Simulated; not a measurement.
# Random alloy of the tetragonal HfO2 with Si on Hf sites line, x = 0.1875 (96 atoms) under strain: runs compared

Aim: relax random alloy of the tetragonal HfO2 with Si on Hf sites line, x = 0.1875 (96 atoms), then change its volume and shape to read moduli from the stress.

Computed with an electronic-structure code: Kohn-Sham DFT, RPBE, PAW (set soft_2), plane waves.

**1. The cell as built**

The cell holds 96 atoms: 26 Hf, 64 O and 6 Si. Its edges and angles: a = 10.020 Å, b = 10.020 Å, c = 10.322 Å, α = 90.0°, β = 90.0°, γ = 90.0°. It derives from HfO2 (tetragonal HfO2 with Si on Hf sites) and SiO2, repeated 2×2×2. Tetragonal HfO2 with Si on Hf sites: 96 atoms, 6 of 32 Hf sites given to Si at random, cell and internal coordinates interpolated linearly between the end members (Vegard's rule); not relaxed, displaced by a Gaussian of 0.02 Å. Lattice constants are starting values near those of PBE.

What the set-up can't give: Sampling is at Γ alone. Spin–orbit coupling is left out, which matters for the levels of the heavy elements.

**2. The reference run**

The reference is a single point at the end of the relaxation.

Every strained cell starts from the geometry of this run, and its atoms are relaxed with the cell held.

Its input, with most atom lines left out:

```yaml
crystal:
  lattice:
    - [10.03648, 0.0626, -0.00298]
    - [0.0626, 10.28166, 0.08583]
    - [-0.00307, 0.08842, 10.75604]
  atoms:
    - { symbol: Hf, position: [0.22965, 0.36685, 0.13412] }
    - { symbol: Hf, position: [0.24484, 0.10571, 0.37842] }
    - { symbol: O, position: [0.08775, 0.019, 0.06775] }
    - { symbol: O, position: [0.13779, 0.95135, 0.30263] }
    - { symbol: O, position: [0.37961, 0.96955, 0.44645] }
    - { symbol: O, position: [0.35106, 0.01574, 0.19667] }
    - { symbol: Si, position: [0.99484, 0.1127, 0.1532] }
    [... atom lines 8 to 96 left out ...]
kpoints:
  mp_grid: { grid: [1, 1, 1] }
hamiltonian:
  xc: rpbe
scf:
  occupations: { method: fixed }
output:
  forces: true
  stress: true
  populations: intrinsic
  dos:
    method: { smearing: { sigma: 0.15 } }
    de: 0.1
    projected: { site_lists: { Hf: [Hf], O: [O], Si: [Si] } }
  eigenvalues: true
  write_density: true
  write_potential: true
  volumetric_format: npy
```

| Item | Value |
| --- | --- |
| free energy per atom | -4682.1766 eV/atom |
| r.m.s. force component | 0.00166 eV/Å |
| pressure | 0.002389 GPa |

Filled and empty levels are parted by 4.43 eV at Γ alone; the mesh holds the band edges only if they fold onto it, so the gap at this level can be narrower or closed.

**3. The runs**

Each row is one run, on 4 threads of Arm Neoverse V2, shared host. The free energy is the program's total, comparable only between runs with the same functional, potentials and atoms.

```
                                 run  atoms    outcome  ionic steps, all passes  free energy (eV)     time  host memory (GiB)
           Single point at the start     96  converged                        -       -449461.210     23 s                1.9
              Cell and atoms relaxed     96  converged                       22       -449488.949  7.7 min                2.0
Single point at the relaxed geometry     96  converged                        -       -449488.949     47 s                2.0
                         Volume -3 %     96  converged                        7       -449488.461  2.9 min                2.0
                         Volume +3 %     96  converged                        7       -449488.606  3.4 min                2.1
                         Volume -6 %     96  converged                        7       -449486.804  2.8 min                2.0
                         Volume +6 %     96  converged                       15       -449488.159  6.7 min                2.2
                        Volume -10 %     96  converged                        9       -449482.747  3.7 min                2.0
            Stretched by 1 % along x     96  converged                        6       -449488.853  2.6 min                2.0
           Compressed by 1 % along x     96  converged                        5       -449488.854  2.1 min                2.0
                Sheared by 2 % in xy     96  converged                        5       -449488.872  2.2 min                2.0
```

In some runs the program notes that the SCF threshold is loose for the stress.

**4. Pressure against volume**

Atoms are relaxed at each volume, in the scaled cell.

```
volume change (%)  volume (Å³/atom)  energy change (meV/atom)  pressure (GPa)  largest move on relaxing (Å)  bonds  gap (eV)
              -10            10.405                     64.61           19.33                          0.64    227                4.30
               -6            10.867                     22.35           11.02                          0.20    219                4.47
               -3            11.214                      5.08            4.99                          0.09    215                4.44
               +0            11.561                      0.00            0.00                             -    212                4.43
               +3            11.907                      3.57           -2.76                          0.26    207                4.48
               +6            12.254                      8.23           -3.57                          0.71    201                4.40
```

**5. Uniaxial strain and shear**

Stress (GPa, compression positive) less that of the relaxed cell, atoms relaxed:

```
                   strain      xx      yy      zz      xy  energy change (meV/atom)
 stretched by 1 % along x  -2.617  -0.950  -0.438   0.228                      1.00
compressed by 1 % along x   3.035   1.111   0.718  -0.211                      1.00
     sheared by 2 % in xy   0.502   0.115   0.145  -1.252                      0.81
```

**6. What came out**

The bulk modulus, from the slope of pressure against ln V over the three points nearest the relaxed volume, is 129 GPa; between neighbouring points the slope runs 191, 192, 164, 93 and 28 GPa from the smallest volume up, without a steady fall, so no pressure derivative is given. The count of bonds runs from 201 to 227 over the series, so at some points contacts cross the cutoffs. At -10 % and +6 % some atom moved by over 0.5 Å on relaxing, so those points may sit in another local minimum. The gap goes from 4.30 eV at the smallest volume to 4.40 eV at the largest, not monotonically (lowest 4.30, highest 4.48 eV), on the run's k-points. In the Cartesian axes of the cell, finite differences give C11 = 283, C12 = 103, C13 = 57.8 and C66 = 62.6 GPa (the shear of 2 % is the engineering strain, εxy = 0.01).

**Limits.** Strains are finite and relaxations stop at the force tolerance of the input, which can leave moduli too stiff; they are those of a static cell at zero temperature. Volumes are changed with the cell's shape held, so in an anisotropic solid the modulus lies over the one under free hydrostatic load. The program notes that the SCF threshold of the relaxations is loose for the stress. The host structure and its lattice constant were typed by rule, without a check against the phase diagram.

The DFT runs together took 35 min of wall time.

[Logs are printed without paths, hosts, clocks, repeated set-up lines and the standing remarks that a program may print on its own settings, such as how far it seeks lower states.]

[Hosts, paths, dates, database ids (printed as entryN), source tags and the programs' standing remarks are cut or masked in the printed files.]
